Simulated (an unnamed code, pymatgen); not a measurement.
**From a powder pattern to the unit cell**

The list is the powder pattern of one crystalline phase, taken with Co Kα (mean) X-rays, λ = 1.79026 Å. It contains Cu and Ca. Its calculated density is 6.10 g/cm³.

The pattern is calculated, not measured: kinematic powder X-ray diffraction, neutral independent atoms without anomalous dispersion, Lorentz-polarisation factor of an unpolarised beam without monochromator (pymatgen; isotropic B of 0.33 Å² (Cu) and 0.53 Å² (Ca)). Listed are lines of intensity 0.1 or more between 10° and 80°.

| 2θ (°) | I |
| --- | --- |
| 26.026 | 3.7 |
| 37.137 | 3.3 |
| 45.910 | 100.0 |
| 53.531 | 46.5 |
| 60.463 | 1.7 |
| 66.947 | 1.2 |
| 79.118 | 27.0 |

**Task.** Index the lines, give the cell and say what the absences tell of the space group.

Take 1/d² = (2 sin θ/λ)² for each line. The values are whole multiples N of one number, 0.063277 Å⁻², so the metric is cubic with N = h² + k² + l².

```
2θ (°)  1/d² (Å⁻²)  N  hkl  a = d√N (Å)
26.026     0.06328  1  100       3.9753
37.137     0.12655  2  110       3.9754
45.910     0.18983  3  111       3.9753
53.531     0.25311  4  200       3.9754
60.463     0.31639  5  210       3.9754
66.947     0.37966  6  211       3.9754
79.118     0.50621  8  220       3.9754
```

Cell: a = 3.9754 Å; volume 62.8 Å³.

In the true structure no condition holds for general hkl: the lattice is primitive. The space group sets no further condition on zones or rows. Absences alone leave P23, Pm-3, P432, P-43m and Pm-3m; intensities must choose among them.

The cell's mass is ρV/1.6605 = 231 u, which 1 × CaCu3 (230.72 u each) matches.

Structure used (CaCu3, Pm-3m (no. 221)):

| site | atom | x | y | z |
| --- | --- | --- | --- | --- |
| 3c | Cu | 1/2 | 1/2 | 0 |
| 1a | Ca | 0 | 0 | 0 |

The structure is made up (other elements in a known structure type) and was relaxed with DFT (PBEsol) in that symmetry; it need not be stable.

What the underlying runs cost (CaCu3), all on 4 threads of Arm Neoverse V1, shared host:

| program | run | level | atoms | k-mesh | cutoff | wall time |
| --- | --- | --- | --- | --- | --- | --- |
| pymatgen | X-ray powder pattern | – | – | – | – | 2.1 s |
| unnamed code | cell relaxation | PBEsol, spin-polarised | 4 | 7×7×7 | 420 eV | 10 s |

[Logs are printed without paths, hosts, clocks, repeated set-up lines and the standing remarks that a program may print on its own settings, such as how far it seeks lower states.]

[A formula made up here can match a known compound.]
